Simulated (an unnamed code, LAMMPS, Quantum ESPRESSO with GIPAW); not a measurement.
# P4Ba4O14: from melt to NMR spectrum

Aim: build a small model, relax it by DFT, and compute the NMR parameters of every atom, sorted by its surroundings. The system is a phosphate glass of 22 atoms, P4Ba4O14.

Most raw output is cut from this account.

## 1. Melt and quench

A glass has no crystal structure to start from, so one is made by melting and cooling. A pair potential does this.

2 P2O5 and 4 BaO are placed at random in a cube, melted at 2200 K and cooled at 10 K/ps under a pair potential with partial charges, then annealed from 600 K and put through a short minimisation. The parameters are a working set for making starting structures, not a validated force field for this composition.

Input file glass.data:

```
glass

22 atoms
3 atom types

0 7.1400 xlo xhi
0 7.1400 ylo yhi
0 7.1400 zlo zhi

Masses

1 30.974 # P
2 137.327 # Ba
3 15.999 # O

Atoms # charge

1 1 3.0000 3.1604 3.8812 6.4768
2 1 3.0000 0.7326 6.5104 4.4604
3 1 3.0000 6.1484 5.9587 2.6326
4 1 3.0000 4.2511 6.4322 3.6100
5 2 1.2000 2.1581 3.7283 2.7200
6 2 1.2000 1.1424 0.8799 5.8599
7 2 1.2000 1.5359 2.1507 4.0041
8 2 1.2000 5.8889 2.5864 3.1619
9 3 -1.2000 0.1855 6.4205 1.2063
10 3 -1.2000 3.1419 0.1226 6.5557
11 3 -1.2000 1.3918 4.2130 0.0250
12 3 -1.2000 1.9661 6.2814 1.8958
13 3 -1.2000 3.7257 1.0908 2.2400
14 3 -1.2000 6.1062 1.7393 6.7433
15 3 -1.2000 7.1014 3.4118 4.6769
16 3 -1.2000 5.1245 6.7936 0.7885
17 3 -1.2000 0.6352 0.8504 2.8812
18 3 -1.2000 6.2911 6.0551 5.9432
19 3 -1.2000 0.9300 2.1725 0.0462
20 3 -1.2000 4.9581 3.8704 0.2791
21 3 -1.2000 5.7923 0.8186 3.5308
22 3 -1.2000 0.1746 4.6638 1.9801
```

Input file in.glass:

```
units metal
atom_style charge
boundary p p p
read_data glass.data
pair_style hybrid/overlay coul/dsf 0.25 8.0 pedone 5.5
pair_coeff * * coul/dsf
pair_coeff 1 1 pedone 0 1 1 20 # P-P
pair_coeff 1 2 pedone 0 1 1 20 # P-Ba
pair_coeff 1 3 pedone 0.831326 2.585833 1.80079 1 # P-O
pair_coeff 2 2 pedone 0 1 1 20 # Ba-Ba
pair_coeff 2 3 pedone 0.065011 1.547596 3.39341 5 # Ba-O
pair_coeff 3 3 pedone 0.042395 1.379316 3.618701 22 # O-O
neigh_modify every 1 delay 0 check yes one 4000
minimize 1e-6 1e-6 300 3000
reset_timestep 0
timestep 0.001
velocity all create 2200 1043 mom yes rot yes
thermo_style custom step temp pe press vol density
thermo 5000
fix 1 all nvt temp 2200 2200 0.1
run 20000
unfix 1
timestep 0.002
thermo 7916
dump 1 all custom 19000 quench.dump id type xs ys zs
dump_modify 1 sort id
fix 2 all nvt temp 2200 300 0.1
run 95000
unfix 2
undump 1
thermo 2500
fix 3 all npt temp 600 300 0.1 iso 1.0 1.0 1.0
run 15000
unfix 3
fix 4 all box/relax iso 0.0
minimize 1e-10 1e-8 2000 20000
write_dump all custom final.dump id type xs ys zs modify sort id
```

The run is started by

```sh
$ lmp -in in.glass -log none -nocite
```

## 2. Relaxation by DFT

Shieldings move by ppm for hundredths of an ångström, so the atoms must first be relaxed by DFT. Cell and atoms are free.

This step: DFT, PBE, plane waves, PAW, scalar-relativistic, relaxation; PAW set soft_1 (unnamed code).

Input file input.yaml:

```yaml
crystal:
  lattice:
    - [7.0601841353, 0.0, 0.0]
    - [0.0, 7.0601841353, 0.0]
    - [0.0, 0.0, 7.0601841353]
  atoms:
    - { symbol: P, position: [0.80442, 0.430849, 0.093109] }
    - { symbol: P, position: [0.056962, 0.940271, 0.770646] }
    - { symbol: P, position: [0.163307, 0.92242, 0.197178] }
    - { symbol: P, position: [0.623525, 0.927054, 0.682289] }
    - { symbol: Ba, position: [0.827334, 0.419637, 0.591939] }
    - { symbol: Ba, position: [0.648195, 0.906558, 0.204107] }
    - { symbol: Ba, position: [0.319056, 0.415702, 0.443494] }
    - { symbol: Ba, position: [0.303237, 0.401344, 0.970727] }
    - { symbol: O, position: [0.270027, 0.737561, 0.208345] }
    - { symbol: O, position: [0.582714, 0.101402, 0.563335] }
    - { symbol: O, position: [0.629888, 0.44281, 0.216259] }
    - { symbol: O, position: [0.508882, 0.927751, 0.860716] }
    - { symbol: O, position: [0.596645, 0.744351, 0.571872] }
    - { symbol: O, position: [0.822551, 0.609219, 0.976366] }
    - { symbol: O, position: [0.144445, 0.759621, 0.697042] }
    - { symbol: O, position: [0.294011, 0.090176, 0.219735] }
    - { symbol: O, position: [0.133003, 0.132438, 0.708902] }
    - { symbol: O, position: [0.081071, 0.938846, 0.99133] }
    - { symbol: O, position: [0.780971, 0.270264, 0.953992] }
    - { symbol: O, position: [0.976501, 0.404236, 0.217978] }
    - { symbol: O, position: [0.841005, 0.936407, 0.726939] }
    - { symbol: O, position: [0.998852, 0.930622, 0.332132] }
  symmetry: { detect: false }
kpoints:
  mp_grid: { grid: [2, 2, 2] }
scf:
  occupations: { method: fermi_dirac, width: 0.05 }
hamiltonian:
  xc: pbe
  pseudopotentials: { kind: paw, paw: { folder: soft_1 } }
output:
  forces: true
  stress: true
relax:
  f_tol: 0.04
  max_steps: 160
  escape_saddle: false
  cell: { stress_tol: 0.4, fix: [] }
```

The run is started by

```sh
$ dft run input.yaml --threads 4 --pin off --max-ram 14336MiB --backend cpu --events-out ev --progress --plain --runs-dir out
```

It took 7.3 min on 4 threads of Arm Neoverse V1, shared host; peak memory 1.3 GiB.

Relaxation path (22 of 100):

```tsv
step	energy less that of the first step (eV)	largest force component (eV/Å)	pressure (GPa)	volume (Å³)
1	0.0000	3.4190	3.13	351.92
6	-2.5912	0.2958	-0.57	339.49
10	-2.8823	0.6101	-0.02	340.25
15	-3.0203	0.1323	-0.02	345.76
20	-3.0503	0.1511	0.07	349.84
25	-3.1227	0.1943	-0.10	371.51
29	-3.2116	0.1560	-0.09	376.44
34	-3.2381	0.1320	0.07	377.20
39	-3.2471	0.0782	-0.14	377.54
43	-3.2517	0.2762	0.08	380.78
48	-3.2808	0.1650	0.00	382.45
53	-3.5840	0.4665	-0.02	379.39
58	-3.8009	0.1252	0.05	382.00
62	-3.8204	0.0933	0.09	381.48
67	-4.1285	0.1690	-0.07	391.45
72	-4.1652	0.2465	-0.29	400.35
76	-4.2020	0.1448	-0.20	403.04
81	-4.2266	0.0630	0.00	403.56
86	-4.3201	0.0766	-0.04	411.84
91	-4.3014	0.5175	-0.30	424.07
95	-4.3205	0.1189	-0.04	427.51
100*	-4.4126	0.0363	0.09	426.63
```

Relaxation steps marked * repeat the geometry before them on a plane-wave basis chosen anew for their cell, so energy and pressure can jump there. Other such steps can lie between the rows shown. Relaxation steps 10, 16, 21, 28, 33, 35, 43, 47 and 9 more were tried and not accepted.

```tsv
cell as run	before	after	change
a (Å)	7.060	8.230	+16.6 %
b (Å)	7.060	7.158	+1.4 %
c (Å)	7.060	7.488	+6.1 %
α (°)	90.00	96.37	+7.1 %
β (°)	90.00	103.29	+14.8 %
γ (°)	90.00	89.32	-0.8 %
volume (Å³/atom)	16.00	19.39	+21.2 %
```

The atoms that moved most (Å, as changes of fractional coordinates times the final cell):

```tsv
atom	dx	dy	dz	length
O22	1.721	-2.133	-2.108	3.458
O9	0.766	-0.632	-3.135	3.288
O20	-1.832	0.369	2.330	2.987
P3	0.893	-1.164	-1.979	2.463
O19	-1.188	-0.332	2.124	2.456
O15	-0.260	1.497	-1.341	2.026
P1	-1.023	0.032	1.667	1.956
Ba7	-0.247	1.917	-0.189	1.942
```

Final coordinates:

```xyz
22
Lattice="8.1802 0.0218 -0.9076 0.0218 7.1467 -0.4069 -0.9076 -0.4069 7.4213" Properties=species:S:1:pos:R:3 pbc="T T T"
P     5.4822    3.0911    1.4526
P    -0.4106    6.8708    4.7002
P     2.0695    5.3512   -1.0391
P     4.7726    6.7430    4.3600
Ba    6.2559    3.1548    5.3730
Ba    5.3808    6.2679    0.7658
Ba    1.9697    4.7143    2.6435
Ba    2.3210    1.7086    6.6968
O     2.8017    4.5602   -2.1340
O     4.4965    1.0174    5.2786
O     4.0760    3.8134    1.2706
O     4.9944    5.7084    5.4586
O     3.8245    6.3385    3.2291
O     5.5658    3.4275    7.9113
O     0.3053    6.6454    3.3922
O     2.8273   -0.6360   -0.0124
O    -0.1275    0.9878    5.8879
O    -0.2042    5.5823    5.6688
O     4.3409    1.2284    8.3847
O     5.9672    3.1902    2.8967
O     6.2077    6.8058    3.4698
O     9.6108    4.4048   -0.9284
```

## 3. Electric field gradients

Nuclei with spin above ½ feel the field gradient, which sets the width and offset of their lines. It is a ground-state property, so one SCF run gives it.

This step: DFT, PBE, plane waves, PAW, scalar-relativistic, field gradients; PAW set soft_1, on the relaxed atoms.

Input file input.yaml:

```yaml
crystal:
  lattice:
    - [8.1801564, 0.02176392, -0.90764349]
    - [0.02176392, 7.14674889, -0.40694276]
    - [-0.90764349, -0.40694276, 7.42131175]
  atoms:
    - { symbol: P, position: [0.70297182, 0.44782148, 0.3062634] }
    - { symbol: P, position: [0.02382275, 1.00067455, 0.69112755] }
[... 14 atom lines left out ...]
    - { symbol: O, position: [0.07407737, 0.18426372, 0.81253502] }
    - { symbol: O, position: [0.06348493, 0.82742624, 0.81699599] }
    - { symbol: O, position: [0.66588362, 0.2395661, 1.22439225] }
    - { symbol: O, position: [0.78505256, 0.47317049, 0.51228395] }
    - { symbol: O, position: [0.82532552, 0.98521984, 0.62251325] }
    - { symbol: O, position: [1.1791244, 0.61575157, 0.05287566] }
  symmetry: { detect: false }
kpoints:
  mp_grid: { grid: [2, 2, 2] }
scf:
  occupations: { method: fixed }
hamiltonian:
  xc: pbe
  pseudopotentials: { kind: paw, frozen_core: stored, paw: { folder: soft_1 } }
output:
  forces: true
  stress: true
  efg: { quadrupole_moments_barn: { Ba: 0.236, O: -0.02558 } }
  write_density: true
  write_potential: true
  elf: true
  volumetric_format: npy
```

It took 11 s on 4 threads; peak memory 1.2 GiB.

The largest coupling is 95.4 MHz, on Ba6 (Ba[7]).

Valence density in the bc plane at fractional x = 0.682, with atoms of P and Ba and O within 0.2 Å of it. It is the smooth field of the valence electrons, not physical close to the nuclei.

Ten steps, logarithmic in the rise over the least value, from '_' (0.0 e/Å³) to '@' (6.2 e/Å³), each cell a mean:
```
......::::....______________..--++++++--
--::--==++==::..........__..::++%%@@##++
====**##%%**--::..::::......--##@@@@%%**
++++##@@@@**==::::::::......--**%%%%##**
==**##%%%%++--....::::..__..::==******==
--++++++++--::........______..::--====--
====----::..______....________..::--====
==--::..________..::::..________..--====
--::..________..::----::..______..::----
::..________..::==++==--..______....::::
..__________..--==++++--::________......
::..____....::--++++++--::..__..::------
==::..::--==========++==--....::==++++++
++----==**##**++==--====--::::==********
**====##@@@@%%**====++==--::--++**++++**
++====##@@@@%%**====++==--::--****++++**
==----**%%%%**==--====----::--++********
--..::--====--::::::----::..::==++**++==
..__....::..........::....__..::------::
________..__________..________..::--::..
```
Columns run along b (7.2 Å), rows up along c (7.5 Å). Atoms in or near the plane, at fractional coordinates: P at (0.45, 0.31), P at (0.98, 0.72), Ba at (0.89, 0.24), O at (0.85, 0.87), O at (0.24, 0.22).

Electrostatic potential energy in the bc plane at fractional x = 0.682, with atoms of P and Ba and O within 0.2 Å of it. With pseudopotentials it is smooth inside the atoms' cores, unlike the true potential.

Ten even steps from '_' (-46 eV) to '@' (10 eV), each cell a mean:
```
@@@@@@@@@@@@@@@@@@@@@@@@@@@@@@@@%%%%@@@@
@@@@@@@@@@@@@@@@@@%%%%@@@@@@@@%%==--++@@
##%%##++==##@@@@%%%%%%%%@@@@@@**::..--##
--++++::::**@@@@%%%%%%%%@@@@@@##--::----
__::++====%%@@@@%%%%%%%%@@@@@@@@##**::__
__::**%%%%@@@@@@@@@@@@@@@@@@@@@@%%**..__
..++%%@@@@@@@@@@@@@@@@@@@@@@@@@@@@##--..
**%%@@@@@@@@@@@@@@@@@@@@@@@@@@@@@@%%##**
%%@@@@@@@@@@@@@@@@@@@@@@@@@@@@@@@@@@@@%%
@@@@@@@@@@@@@@@@@@@@@@@@@@@@@@@@@@@@@@@@
@@@@@@@@@@@@@@@@@@%%%%@@@@@@@@@@@@@@@@@@
%%@@@@@@@@@@@@%%**++##%%@@@@@@@@%%%%%%%%
##%%@@@@@@@@%%++....::**%%@@@@%%##++==++
++%%@@@@##++**--______++%%@@%%**--____..
==##@@**::..----____::**%%@@%%++________
==%%%%++::..==**----**%%@@@@%%==________
**%%@@##====##%%%%%%%%@@@@@@%%++::____::
%%@@@@@@@@@@@@@@@@@@@@@@@@@@%%##++==++**
@@@@@@@@@@@@@@@@@@@@@@@@@@@@@@%%%%%%%%%%
@@@@@@@@@@@@@@@@@@@@@@@@@@@@@@@@@@@@@@@@
```
Columns run along b (7.2 Å; values clipped at the 3rd and 97th percentile), rows up along c (7.5 Å). Atoms in or near the plane, at fractional coordinates: P at (0.45, 0.31), P at (0.98, 0.72), Ba at (0.89, 0.24), O at (0.85, 0.87), O at (0.24, 0.22).

## 4. Ground state in pw.x

The magnetic response is built on the occupied wave functions of its own program, converged tightly since errors pass straight into the currents.

A patched development version of Quantum ESPRESSO. The PAW files were made with ld1.x from the pslibrary 1.0.0 recipes, with GIPAW reconstruction switched on.

Input file scf.in:

```
&control
  calculation = 'scf'
  prefix = 'x'
  outdir = './tmp/'
  pseudo_dir = './'
/
&system
  ibrav = 0
  nat = 22
  ntyp = 3
  ecutwfc = 50
  ecutrho = 330
  nbnd = 72
  nosym = .true.
/
&electrons
  conv_thr = 1.0d-09
  mixing_beta = 0.7
  electron_maxstep = 100
/
ATOMIC_SPECIES
  P 30.974 P.pbe-n-kjpaw_psl.1.0.0-gipaw.UPF
  Ba 137.327 Ba.pbe-spn-kjpaw_psl.1.0.0-gipaw.UPF
  O 15.999 O.pbe-n-kjpaw_psl.1.0.0-gipaw.UPF
CELL_PARAMETERS angstrom
  8.18015640 0.02176392 -0.90764349
  0.02176392 7.14674889 -0.40694276
  -0.90764349 -0.40694276 7.42131175
ATOMIC_POSITIONS crystal
  P 0.70297182 0.44782148 0.30626340
  P 0.02382275 1.00067455 0.69112755
  P 0.24330779 0.74406067 -0.06945405
  P 0.66095029 0.98261216 0.72221222
  Ba 0.85841430 0.48754788 0.85571828
  Ba 0.68152089 0.88835467 0.23525844
  Ba 0.28654247 0.68317690 0.42871327
  Ba 0.39015971 0.29289789 0.96615133
  O 0.31703450 0.62490102 -0.21450434
  O 0.63789226 0.18593697 0.79948159
  O 0.52629587 0.54709828 0.26557826
  O 0.70462129 0.84602656 0.86809480
  O 0.52608959 0.91660531 0.54971602
  O 0.81156968 0.54517177 1.19517976
  O 0.09257558 0.95924056 0.52100797
  O 0.34988483 -0.08798563 0.03629137
  O 0.07407737 0.18426372 0.81253502
  O 0.06348493 0.82742624 0.81699599
  O 0.66588362 0.23956610 1.22439225
  O 0.78505256 0.47317049 0.51228395
  O 0.82532552 0.98521984 0.62251325
  O 1.17912440 0.61575157 0.05287566
K_POINTS automatic
  2 2 2 1 1 1
```

The run is started by

```sh
$ mpirun -np 4 pw.x -nk 2 -in scf.in > scf.out
```

## 5. GIPAW: job nmr

Linear response to a magnetic field of long wavelength gives the induced current, and from it the shielding tensor of every atom at once.

Input file nmr.in:

```
&inputgipaw
  job = 'nmr'
  prefix = 'x'
  tmp_dir = './tmp/'
  restart_mode = 'from_scratch'
  verbosity = 'low'
  q_gipaw = 0.01
  spline_ps = .true.
  conv_threshold = 1.0d-12
  use_nmr_macroscopic_shape = .false.
  pawproj(1) = .true.
  pawproj(2) = .true.
  pawproj(3) = .true.
/
```

The run is started by

```sh
$ mpirun -np 4 gipaw.x -in nmr.in > nmr.out
```

This build of gipaw.x prints that it isn't audited and that its numbers are no references by themselves.

The f-sum rule, a check on cutoff and mesh, is missed by at most 0.084 electrons on its diagonal, or 0.004 an atom.

## 6. NMR parameters atom by atom

A spectrum shows classes of sites and no single atoms, so each atom is labelled by its neighbours.

Shifts follow from reference lines fitted to measured solids with this functional and these files. 31P: δ = (280.8 − σ) / 1.327, zero at 85 % H3PO4, fitted to 6 measured sites in AlPO4, BPO4, CaHPO4·2H2O, GaPO4, Li3PO4 and NH4H2PO4, with a scatter of 0.93 ppm (standard error over the points kept). Those crystals were relaxed in atoms and cell by the unnamed code on the PAW set used for this model (soft_1). The σ that goes into the line is σ_iso plus the shape term of a spherical sample, 7.5 ppm here.

The shieldings hold no macroscopic shape term. Neighbours count within bond cut-offs, each next neighbour once, also across a shared edge; Qn counts bridges to any network cation, and angles are those at anions between two network cations; modifiers count anions within a fixed reach (Li 2.6, Na and Ca 3.0, Sr 3.2, Ba 3.4, K 3.45 Å to O), and bonds to H stay out of an anion's mean; (×n) marks like atoms. Qn is a tetrahedron with n bridging anions; a number in brackets is a coordination number. C_Q is for 17O and 137Ba.

```tsv
atom	surroundings	further	mean bond (Å)	bridge angle (°)	σ_iso (ppm)	span (ppm)	δ_iso (ppm)	C_Q (MHz)	η_Q
P1	Q0	-	1.560	-	285.3	83.3	-9.1	-	-
P2	Q2	next 2 P	1.562	134	300.7	228.1	-20.6	-	-
P3	Q1	next 1 P	1.569	131	281.0	164.9	-5.8	-	-
P4	Q1	next 1 P	1.569	137	289.0	177.6	-11.8	-	-
Ba5	Ba[7]	-	2.780	-	5200	319	-	-90.0	0.38
Ba6	Ba[7]	-	2.773	-	5192	506	-	-95.4	0.66
Ba7	Ba[5]	-	2.661	-	5280	350	-	89.8	0.93
Ba8	Ba[7]	-	2.785	-	5135	326	-	77.2	0.94
O9	non-bridging P-O	near 2 Ba	1.536	-	88.7	92.8	-	-5.44	0.29
O10	non-bridging P-O	near 2 Ba	1.532	-	92.0	116.1	-	-5.68	0.43
O11	non-bridging P-O	near 3 Ba	1.591	-	50.7	86.9	-	-5.05	0.11
O12	non-bridging P-O	near 2 Ba	1.525	-	103.8	83.2	-	-5.61	0.14
O13	non-bridging P-O	near 2 Ba	1.530	-	93.7	143.7	-	-5.62	0.28
O14	non-bridging P-O	near 2 Ba	1.569	-	58.2	135.1	-	-5.30	0.02
O15	non-bridging P-O	near 1 Ba	1.508	-	121.0	122.5	-	-5.30	0.23
O16	non-bridging P-O	near 2 Ba	1.529	-	108.7	84.9	-	-5.49	0.24
O17	non-bridging P-O	near 2 Ba	1.516	-	106.7	84.1	-	-5.44	0.19
O18	bridging P-O-P	near 1 Ba	1.647	131	103.7	90.6	-	-8.22	0.58
O19	non-bridging P-O	near 2 Ba	1.553	-	53.7	150.6	-	-5.23	0.12
O20	non-bridging P-O	near 1 Ba	1.527	-	92.0	225.0	-	-5.18	0.11
O21	bridging P-O-P	near 1 Ba	1.644	137	113.5	88.1	-	-8.21	0.46
O22	non-bridging P-O	near 3 Ba	1.544	-	95.1	54.6	-	-5.40	0.08
```

Gathered by surroundings (P_Q = |C_Q| (1 + η²/3)^½):

```tsv
nucleus	surroundings	atoms	scale	mean (ppm)	range (ppm)	mean P_Q (MHz)
31P	Q1	2	δ_iso	-8.8	-11.8 to -5.8	-
31P	Q0	1	δ_iso	-9.1	-	-
31P	Q2	1	δ_iso	-20.6	-	-
17O	non-bridging P-O	12	σ_iso	88.7	50.7 to 121.0	5.44
17O	bridging P-O-P	2	σ_iso	108.6	103.7 to 113.5	8.58
137Ba	Ba[7]	3	σ_iso	5176	5135 to 5200	94.04
137Ba	Ba[5]	1	σ_iso	5280	-	101.77
```

Simulated spectrum: 31P MAS at 15 kHz, 23.5 T (405.4 MHz), lines broadened by 6 ppm; rigid lattice, with dipolar and J couplings left out.

δ (ppm), intensity and a bar:
```
      140       0.00 
      130       0.00 
      120       0.00 
      111       0.00 
      101       0.01 
       91       0.01 
       81       0.00 
       71       0.02 #
       62       0.06 ##
       61       0.06 ##
       52       0.03 #
       42       0.00 
       32       0.12 ####
       27       0.15 #####
       22       0.08 ##
       16       0.22 #######
       12       0.07 ##
        2       0.03 #
       -8       0.92 ############################
       -9       1.00 ##############################
      -17       0.18 #####
      -21       0.27 ########
      -27       0.03 #
      -37       0.03 #
      -47       0.23 #######
      -48       0.24 #######
      -57       0.13 ####
      -67       0.01 
      -76       0.01 
      -86       0.03 #
      -94       0.07 ##
      -96       0.06 ##
     -106       0.00 
     -116       0.00 
     -126       0.00 
     -135       0.01 
     -145       0.00 
     -155       0.00 
     -165       0.00 
     -175       0.00 
     -185       0.00 
     -195       0.00 
     -204       0.00
```

Well-separated maxima, weaker and overlapping ones left out (ppm: height): 62: 0.06, 27: 0.15, 16: 0.22, -9: 1.00, -21: 0.27, -48: 0.24, -94: 0.07. Spinning sidebands lie 37 ppm apart.

## 7. What the settings change

One setting is changed on the same model to see how far the values hang on it.

Mean and r.m.s. change of σ_iso (ppm) by element against the run above.

```tsv
run	P mean	P r.m.s.	O mean	O r.m.s.	Ba mean	Ba r.m.s.
one k-point, (¼, ¼, ¼)	+1.6	2.7	+4.2	7.4	+17.7	19.9
```

## 8. Summary of results

| Item | Value |
| --- | --- |
| non-bridging anions per network cation | 3.00 |
| 31P in Q1 | 2 atoms, mean δ_iso -8.8 ppm |
| 31P in Q0 | 1 atom, mean δ_iso -9.1 ppm |
| 31P in Q2 | 1 atom, mean δ_iso -20.6 ppm |
| 17O, non-bridging P-O | 12 atoms, mean σ_iso 88.7 ppm, mean P_Q 5.44 MHz |
| 17O, bridging P-O-P | 2 atoms, mean σ_iso 108.6 ppm, mean P_Q 8.58 MHz |
| 137Ba, Ba with 7 neighbours | 3 atoms, mean σ_iso 5176 ppm, mean P_Q 94.04 MHz |
| 137Ba, Ba with 5 neighbours | 1 atom, mean σ_iso 5280 ppm, mean P_Q 101.77 MHz |

The 22 atoms fall into 7 classes of surroundings; 31P covers δ_iso -20.6 to -5.8 ppm over Q1, Q0 and Q2. The mean 31P shift doesn't fall clearly at every step from Q0 to Q2 here (+0.2 and -11.8 ppm per bridge), as the usual order would have it; the classes hold few atoms. Non-bridging oxygens have smaller couplings than bridging ones (mean P_Q 5.4 against 8.6 MHz), as their bonds to the modifiers are more ionic. Over the 12 sites of class non-bridging P-O, σ_iso falls with the mean bond length, by 9.0 ppm for each 0.01 Å (correlation -0.92). The cell grew by 21.2 % in volume. With one k-point, (¼, ¼, ¼) the shieldings of Ba move most, by 19.9 ppm r.m.s. A cell this small, quenched at 10 K/ps, samples local units but gives no reliable shares of them. Strain and the lack of motion tend to raise the couplings of tetrahedral and modifier sites above measured ones. With so few bridging anions this composition lies at or beyond the edge of glass formation, so the cell is a disordered model more than a glass that can be cast. In tests on four oxide crystals this set-up gave field gradients 4 to 9 % above those of a second PAW code at oxygen, and 6 % below at Al in corundum. Spin-orbit coupling is missing, which matters for the heavy atoms and their light neighbours. Semilocal functionals place the empty d states of Ba too low, which deshields neighbouring O and F too much. The k mesh (2×2×2, shifted) is coarse and was not converged for this cell.

[Logs are printed without paths, hosts, clocks, repeated set-up lines and the standing remarks that a program may print on its own settings, such as how far it seeks lower states.]

[Hosts, paths, dates, database ids (printed as entryN), source tags and the programs' standing remarks are cut or masked in the printed files.]

[Where a shifted k mesh is named, it is that of the shielding runs; field gradients and relaxations by the unnamed code can have run on the unshifted mesh.]

[This study's Quantum ESPRESSO runs used a patched development version (8.0dev).]
